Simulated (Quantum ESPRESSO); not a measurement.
# Carriers in AlGa7N8 (alloy, x = 0.875, one random ordering in a cell of 16 atoms, cell built by hand), part 5 of 7

Wanted: the gap, valleys, effective masses and constant-relaxation-time transport of AlGa7N8 (alloy, x = 0.875, one random ordering in a cell of 16 atoms, cell built by hand).

Quantum ESPRESSO 7.5; DFT PBEsol, scalar-relativistic, plane waves, GBRV ultrasoft pseudopotentials.

So far, gap on the ground-state mesh (eV): step 2 (a first look on a coarse mesh) 1.96; step 3 (relaxation) 1.98. The relaxed cell has a = 8.963 Å (conventional setting).

The structure was built from a prototype and need not be the compound's stable phase.

### Step 6. Bands along a path

Eigenvalues along a path through the zone show the dispersion between the points of the mesh.

A path through the symmetry points, for the eye.

Input file bands.in:

```
 &control
  verbosity = 'high'
    calculation='bands',
    prefix='x',
    outdir='./tmp',
    pseudo_dir='./pseudo',
 /
 &system
  nbnd = 110
    ibrav=0,
    nat=16,
    ntyp=3,
    ecutwfc=45.0,
    ecutrho=270.0,
    occupations='fixed',
 /
 &electrons
  diago_full_acc = .true.
  diago_thr_init = 1.0d-9
    conv_thr=1.0d-12,
    mixing_beta=0.7,
    electron_maxstep=100,
 /
ATOMIC_SPECIES
 Ga     69.7230  Ga.upf
 Al     26.9815  Al.upf
 N      14.0070  N.upf
CELL_PARAMETERS angstrom
     0.000000000    4.481413492    4.481413492
     4.481413492    0.000000000    4.481413492
     4.481413492    4.481413492    0.000000000
ATOMIC_POSITIONS crystal
 Ga     0.000000000   0.000000000   0.000000000
 Ga     0.000278714   0.499721286   0.000278714
 Ga     0.499721286   0.499721286   0.000278714
 Ga     0.499721286   0.000278714   0.000278714
 Ga     0.000278714   0.499721286   0.499721286
 Ga     0.000278714   0.000278714   0.499721286
 Ga     0.499721286   0.000278714   0.499721286
 Al     0.500000000   0.500000000   0.500000000
 N      0.875032459   0.374902624   0.875032459
 N      0.875032459   0.875032459   0.875032459
 N      0.374902624   0.875032459   0.875032459
 N      0.377493671   0.377493671   0.867518986
 N      0.875032459   0.875032459   0.374902624
 N      0.867518986   0.377493671   0.377493671
 N      0.377493671   0.377493671   0.377493671
 N      0.377493671   0.867518986   0.377493671
K_POINTS crystal
 50
   0.000000000  0.000000000  0.000000000 1
  -0.062500000 -0.062500000  0.000000000 1
  -0.125000000 -0.125000000  0.000000000 1
  -0.187500000 -0.187500000  0.000000000 1
  -0.250000000 -0.250000000  0.000000000 1
  -0.312500000 -0.312500000  0.000000000 1
  -0.375000000 -0.375000000  0.000000000 1
  -0.437500000 -0.437500000  0.000000000 1
      [... 42 more points cut here ...]
```

Launch:

```sh
$ OMP_NUM_THREADS=1 mpirun -n 4 pw.x -nk 4 -in bands.in > bands.out
```

The program printed:

```text
[banner, memory and clock lines left out]
Program PWSCF v.7.5

     Atomic positions and unit cell read from directory:
     ./tmp/x.save/

     Message from routine setup:
     using ibrav=0 with symmetry is DISCOURAGED, use correct ibrav instead

     G-vector sticks info

     bravais-lattice index     =            0
     lattice parameter (alat)  =      11.9765  a.u.
     unit-cell volume          =    1214.7073 (a.u.)^3
     number of atoms/cell      =           16
     number of atomic types    =            3
     number of electrons       =       176.00
     number of Kohn-Sham states=          110
     kinetic-energy cutoff     =      45.0000  Ry
     charge density cutoff     =     270.0000  Ry
     Exchange-correlation= SLA  PW   PSX  PSC
                           (   1   4  10   8   0   0   0)

     celldm(1)=  11.976471  celldm(2)=   0.000000  celldm(3)=   0.000000
     celldm(4)=   0.000000  celldm(5)=   0.000000  celldm(6)=   0.000000

     crystal axes: (cart. coord. in units of alat)
               a(1) = (   0.000000   0.707107   0.707107 )
               a(2) = (   0.707107   0.000000   0.707107 )
               a(3) = (   0.707107   0.707107   0.000000 )

     reciprocal axes: (cart. coord. in units 2 pi/alat)
               b(1) = ( -0.707107  0.707107  0.707107 )
               b(2) = (  0.707107 -0.707107  0.707107 )
               b(3) = (  0.707107  0.707107 -0.707107 )

     PseudoPot. # 1 for Ga read from file:
     ./pseudo/Ga.upf
     Pseudo is Ultrasoft + core correction, Zval = 19.0
     Using radial grid of  871 points,  6 beta functions with:
                l(1) =   0
                l(2) =   0
                l(3) =   1
                l(4) =   1
                l(5) =   2
                l(6) =   2
     Q(r) pseudized with  8 coefficients,  rinner =    1.250   1.250   1.250
                                                       1.250   1.250

     PseudoPot. # 2 for Al read from file:
     ./pseudo/Al.upf
     Pseudo is Ultrasoft + core correction, Zval =  3.0
     Using radial grid of  893 points,  3 beta functions with:
                l(1) =   0
                l(2) =   1
                l(3) =   2
     Q(r) pseudized with  8 coefficients,  rinner =    0.900   0.900   0.900
                                                       0.900   0.900

     PseudoPot. # 3 for N  read from file:
     ./pseudo/N.upf
     Pseudo is Ultrasoft + core correction, Zval =  5.0
     Using radial grid of  729 points,  4 beta functions with:
                l(1) =   0
                l(2) =   0
                l(3) =   1
                l(4) =   1
     Q(r) pseudized with  8 coefficients,  rinner =    0.900   0.900   0.900

     atomic species   valence    mass     pseudopotential
     Ga               19.00    69.72300     Ga( 1.00)
     Al                3.00    26.98150     Al( 1.00)
     N                 5.00    14.00700     N ( 1.00)

     24 Sym. Ops. (no inversion) found

   Cartesian axes

     site n.     atom                  positions (alat units)
         1        Ga     tau(   1) = (   0.0000000   0.0000000   0.0000000  )
         2        Ga     tau(   2) = (   0.3535534   0.0003942   0.3535534  )
         3        Ga     tau(   3) = (   0.3535534   0.3535534   0.7067126  )
         4        Ga     tau(   4) = (   0.0003942   0.3535534   0.3535534  )
         5        Ga     tau(   5) = (   0.7067126   0.3535534   0.3535534  )
         6        Ga     tau(   6) = (   0.3535534   0.3535534   0.0003942  )
         7        Ga     tau(   7) = (   0.3535534   0.7067126   0.3535534  )
         8        Al     tau(   8) = (   0.7071068   0.7071068   0.7071068  )
         9        N      tau(   9) = (   0.8838376   1.2374828   0.8838376  )
        10        N      tau(  10) = (   1.2374828   1.2374828   1.2374828  )
        11        N      tau(  11) = (   1.2374828   0.8838376   0.8838376  )
        12        N      tau(  12) = (   0.8803569   0.8803569   0.5338567  )
        13        N      tau(  13) = (   0.8838376   0.8838376   1.2374828  )
        14        N      tau(  14) = (   0.5338567   0.8803569   0.8803569  )
        15        N      tau(  15) = (   0.5338567   0.5338567   0.5338567  )
        16        N      tau(  16) = (   0.8803569   0.5338567   0.8803569  )

   Crystallographic axes

     site n.     atom                  positions (cryst. coord.)
         1        Ga     tau(   1) = (  0.0000000  0.0000000  0.0000000  )
         2        Ga     tau(   2) = (  0.0002787  0.4997213  0.0002787  )
         3        Ga     tau(   3) = (  0.4997213  0.4997213  0.0002787  )
         4        Ga     tau(   4) = (  0.4997213  0.0002787  0.0002787  )
         5        Ga     tau(   5) = (  0.0002787  0.4997213  0.4997213  )
         6        Ga     tau(   6) = (  0.0002787  0.0002787  0.4997213  )
         7        Ga     tau(   7) = (  0.4997213  0.0002787  0.4997213  )
         8        Al     tau(   8) = (  0.5000000  0.5000000  0.5000000  )
         9        N      tau(   9) = (  0.8750325  0.3749026  0.8750325  )
        10        N      tau(  10) = (  0.8750325  0.8750325  0.8750325  )
        11        N      tau(  11) = (  0.3749026  0.8750325  0.8750325  )
        12        N      tau(  12) = (  0.3774937  0.3774937  0.8675190  )
        13        N      tau(  13) = (  0.8750325  0.8750325  0.3749026  )
        14        N      tau(  14) = (  0.8675190  0.3774937  0.3774937  )
        15        N      tau(  15) = (  0.3774937  0.3774937  0.3774937  )
        16        N      tau(  16) = (  0.3774937  0.8675190  0.3774937  )

     number of k points=    50
                       cart. coord. in units 2pi/alat
        k(    1) = (   0.0000000   0.0000000   0.0000000), wk =   0.0400000
        k(    2) = (   0.0000000   0.0000000  -0.0883883), wk =   0.0400000
        k(    3) = (   0.0000000   0.0000000  -0.1767767), wk =   0.0400000
        k(    4) = (  -0.0000000   0.0000000  -0.2651650), wk =   0.0400000
        k(    5) = (   0.0000000   0.0000000  -0.3535534), wk =   0.0400000
        k(    6) = (   0.0000000  -0.0000000  -0.4419417), wk =   0.0400000
        [...]

                       cryst. coord.
        k(    1) = (   0.0000000   0.0000000   0.0000000), wk =   0.0400000
        k(    2) = (  -0.0625000  -0.0625000   0.0000000), wk =   0.0400000
        k(    3) = (  -0.1250000  -0.1250000   0.0000000), wk =   0.0400000
        k(    4) = (  -0.1875000  -0.1875000   0.0000000), wk =   0.0400000
        k(    5) = (  -0.2500000  -0.2500000   0.0000000), wk =   0.0400000
        k(    6) = (  -0.3125000  -0.3125000   0.0000000), wk =   0.0400000
        [...]

     Dense  grid:    90945 G-vectors     FFT dimensions: (  64,  64,  64)

     Smooth grid:    49757 G-vectors     FFT dimensions: (  54,  54,  54)

     Dynamical RAM for                 wfc:      10.39 MB

     Dynamical RAM for     wfc (w. buffer):      10.39 MB

     Dynamical RAM for           str. fact:       4.16 MB

     Dynamical RAM for           local pot:       0.00 MB

     Dynamical RAM for          nlocal pot:      18.80 MB

     Dynamical RAM for                qrad:       3.96 MB

     Dynamical RAM for          rho,v,vnew:      10.16 MB

     Dynamical RAM for           G-vectors:       5.58 MB

     Dynamical RAM for          h,s,v(r/c):       2.22 MB

     Dynamical RAM for          <psi|beta>:       0.33 MB

     Dynamical RAM for                 psi:      20.79 MB

     Dynamical RAM for                hpsi:      20.79 MB

     Dynamical RAM for                spsi:      20.79 MB

     Dynamical RAM for      wfcinit/wfcrot:      21.06 MB

     Dynamical RAM for           addusdens:      68.34 MB

     The potential is recalculated from file :
     ./tmp/x.save/charge-density

     Starting wfcs are  120 randomized atomic wfcs

     Band Structure Calculation
     Davidson diagonalization with overlap

     Computing kpt #:     1  of    13 on this pool

     Computing kpt #:     2  of    13 on this pool

     Computing kpt #:     3  of    13 on this pool

     Computing kpt #:     4  of    13 on this pool

     Computing kpt #:     5  of    13 on this pool

     Computing kpt #:     6  of    13 on this pool

     Computing kpt #:     7  of    13 on this pool

     Computing kpt #:     8  of    13 on this pool

     Computing kpt #:     9  of    13 on this pool

     Computing kpt #:    10  of    13 on this pool

     Computing kpt #:    11  of    13 on this pool

     Computing kpt #:    12  of    13 on this pool

     Computing kpt #:    13  of    13 on this pool

     ethr =  1.00E-09,  avg # of iterations = 37.7

     End of band structure calculation

          k = 0.0000 0.0000 0.0000 (  6183 PWs)   bands (ev):

   -82.0702 -82.0693 -82.0693 -82.0693 -82.0691 -82.0691 -82.0647 -82.0647
   -82.0647 -82.0647 -82.0647 -82.0647 -82.0627 -82.0627 -82.0627 -82.0625
   -82.0625 -82.0625 -82.0188 -82.0188 -82.0188  -5.5274  -4.5557  -4.5405
    -4.5405  -4.5405  -4.2104  -4.2104  -4.2104  -2.9566  -2.9566  -2.9566
    -2.9032  -2.8946  -2.8946  -2.8946  -2.8922  -2.8922  -2.8112  -2.8112
    -2.7813  -2.7813  -2.7813  -2.6679  -2.6679  -2.6679  -2.6351  -2.6351
    -2.6095  -2.6095  -2.6095  -2.6014  -2.6014  -2.6014  -2.5693  -2.5597
    -2.5597  -1.5907  -1.5907  -1.5907  -1.3264  -1.0250  -1.0250  -1.0250
     3.2613   3.2613   3.2613   3.4675   4.1719   4.1719   4.6548   7.6981
     7.6981   7.6981   7.7006   7.7006   7.7006   9.3083   9.3083   9.3083
     9.4543   9.4543   9.4855   9.4855   9.4855  10.3555  10.3555  10.3555
    12.3391  13.5981  13.5981  13.5981  15.0979  15.0979  15.0979  15.5828
    16.8238  16.8238  17.8749  19.1104  19.1104  19.1104  19.3622  20.4451
    20.4451  20.7573  20.7573  20.7573  20.8227  20.8227

          k = 0.0000 0.0000-0.0884 (  6170 PWs)   bands (ev):

   -82.0701 -82.0693 -82.0693 -82.0692 -82.0691 -82.0690 -82.0647 -82.0647
   -82.0647 -82.0646 -82.0646 -82.0645 -82.0626 -82.0626 -82.0626 -82.0625
   -82.0625 -82.0625 -82.0188 -82.0188 -82.0187  -5.5116  -4.5554  -4.5401
[...]
20.4865  20.7092  20.7743  20.7743  20.8299  20.8299

          k = 0.0000 0.0000-0.1768 (  6170 PWs)   bands (ev):

[...]
20.5742  20.5962  20.7790  20.7790  20.9063  20.9063

          k =-0.0000 0.0000-0.2652 (  6190 PWs)   bands (ev):

[...]
20.5825  20.7271  20.7271  20.7768  21.0243  21.0503

     [... levels at further points cut ...]
          k = 0.0000 0.0000-0.7071 (  6218 PWs)   bands (ev):

[...]
-2.8023  -2.8023  -2.7768  -2.7760  -2.7544  -2.6815  -2.6815  -2.6668
    -2.6657  -2.6657  -2.6515  -2.6430  -2.6412  -2.6250  -2.6132  -2.6037
    -2.5240  -2.4827  -1.7900  -1.7900  -1.7855  -1.6260  -0.7772  -0.7772
     4.7012   4.7647   4.9749   4.9749   5.0306   5.4437   6.5264   6.6327
     6.7285   6.7285   6.8394   7.0686   7.1142   7.1142   7.1281   7.2456
     8.8067   8.8067   8.9592   8.9592   9.3130   9.3424   9.3424   9.4838
    15.0086  15.0531  16.4468  16.4468  16.8897  16.9902  16.9902  17.3641
    17.6391  17.6449  17.8624  17.9070  17.9070  18.0467  18.8644  19.5817
    19.8612  19.9161  19.9161  20.7764  20.7764  20.8144

     XML data file, pseudopotentials, collected wavefunctions
```

Elapsed: 4.3 min, on 4 MPI ranks of Arm Neoverse V1, shared host; peak memory 0.17 GiB; 17 min of CPU time.

Electronic bands along the path, in eV, zero at the Fermi or highest occupied level of the dense run; v1 is the highest filled band, c1 the lowest empty one:

| point | v4 | v3 | v2 | v1 | c1 | c2 | c3 | c4 |
| --- | --- | --- | --- | --- | --- | --- | --- | --- |
| Γ | -0.87 | 0.00 | 0.00 | 0.00 | 1.98 | 3.24 | 3.24 | 3.24 |
| halfway | -0.98 | -0.86 | -0.46 | -0.46 | 3.43 | 3.85 | 4.48 | 4.48 |
| X | -1.04 | -1.01 | -1.01 | -0.87 | 4.65 | 4.70 | 6.09 | 6.09 |
| halfway | -1.28 | -1.15 | -1.10 | -0.71 | 4.76 | 4.79 | 6.03 | 6.13 |
| U | -1.42 | -1.41 | -1.32 | -0.50 | 4.98 | 5.00 | 5.43 | 6.06 |
| jump to K | -1.42 | -1.41 | -1.32 | -0.50 | 4.98 | 5.00 | 5.43 | 6.06 |
| halfway | -1.15 | -1.05 | -0.57 | -0.10 | 3.48 | 4.28 | 4.32 | 4.35 |
| Γ | -0.87 | 0.00 | 0.00 | 0.00 | 1.98 | 3.24 | 3.24 | 3.24 |
| halfway | -0.82 | -0.82 | -0.15 | -0.15 | 3.09 | 3.98 | 3.98 | 3.98 |
| L | -0.59 | -0.59 | -0.42 | -0.42 | 4.23 | 4.34 | 5.25 | 5.25 |
| halfway | -1.26 | -1.18 | -0.59 | -0.49 | 4.72 | 4.82 | 5.37 | 5.48 |
| W | -1.15 | -0.98 | -0.97 | -0.97 | 5.31 | 5.32 | 5.42 | 5.57 |
| halfway | -1.33 | -1.25 | -0.91 | -0.82 | 4.87 | 4.88 | 5.98 | 6.09 |
| X | -1.04 | -1.01 | -1.01 | -0.87 | 4.65 | 4.70 | 6.09 | 6.09 |

On this path the gap is direct, 1.98 eV, with the valence top at Γ and the conduction bottom at Γ.

(Continued in part 6 of 7.)

[Launcher and loader lines and one remark on files are left out of these logs.]

[Logs are printed without paths, hosts, clocks, repeated set-up lines and the standing remarks that a program may print on its own settings, such as how far it seeks lower states.]

[Hosts, paths, dates, database ids (printed as entryN), source tags and the programs' standing remarks are cut or masked in the printed files.]
